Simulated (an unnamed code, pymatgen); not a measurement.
# Zn2Ga: diffraction from a script

Aim: the powder lines of Zn2Ga, from the structure by a short script. A made-up structure: cell and coordinates come from a PBE relaxation of a made-up starting structure.

Library: pymatgen 2026.9.24; kinematic powder X-ray diffraction, neutral independent atoms without anomalous dispersion, Lorentz-polarisation factor of an unpolarised beam without monochromator.

## Run 1: Co Kα (mean) X-rays, λ = 1.79026 Å

File run.py:

```python
from pymatgen.analysis.diffraction.xrd import XRDCalculator
from pymatgen.core import Lattice, Structure

s = Structure.from_spacegroup(
    "I4/mcm", Lattice.tetragonal(6.34569, 5.23276),
    ["Ga", "Zn"],
    [[0, 0, 0.25],
     [0.35745, 0.14255, 0.5]], tol=1e-3)
print(s.composition.formula, "|", len(s), "sites | density %.3f g/cm^3" % s.density)
calc = XRDCalculator(wavelength="CoKa")
pat = calc.get_pattern(s, two_theta_range=(10, 80))
print("2theta      d       I   hkl x multiplicity")
for tt, d, i, hkls in zip(pat.x, pat.d_hkls, pat.y, pat.hkls):
    if i >= 0.1:
        print("%7.3f %7.4f %7.2f  " % (tt, d, i) + " ".join("(" + " ".join(map(str, h["hkl"])) + ")x%d" % h["multiplicity"] for h in hkls))
```

```console
$ python run.py
```

```text
Zn8 Ga4 | 12 sites | density 6.322 g/cm^3
2theta      d       I   hkl x multiplicity
 23.014  4.4871    3.05  (1 1 0)x4
 32.774  3.1728    7.31  (2 0 0)x4
 40.013  2.6164    5.87  (0 0 2)x2
 42.056  2.4946  100.00  (2 1 1)x16
 46.661  2.2602   52.35  (1 1 2)x8
 47.029  2.2435    9.87  (2 2 0)x4
 52.648  2.0186   24.07  (2 0 2)x8
 52.984  2.0067   50.83  (3 1 0)x8
 63.415  1.7031    5.58  (2 2 2)x8
 64.905  1.6682    8.64  (3 2 1)x16
 68.700  1.5864    1.47  (4 0 0)x4
 73.521  1.4957    0.67  (3 3 0)x4
 74.080  1.4860   18.44  (2 1 3)x16
 74.637  1.4765    3.46  (4 1 1)x16
 78.225  1.4189    7.09  (4 2 0)x8
```

It took 1.1 s on 4 threads of Arm Neoverse V2, with other jobs on the host, peak memory 0.2 GiB.

15 lines are printed; the strongest is 211 at 42.06° (d = 2.495 Å).

**Reading.** The cell of run 1 is tetragonal, I4/mcm. All indices obey h+k+l=2n, so the lattice is body-centred (I). Further conditions: 0kl: l=2n (conditions on zones mark glide planes, those on rows screw axes). Absences alone leave I4cm, I-4c2 and I4/mcm; intensities must choose among them.

[Logs are printed without paths, hosts, clocks, repeated set-up lines and the standing remarks that a program may print on its own settings, such as how far it seeks lower states.]

[A formula made up here can match a known compound.]
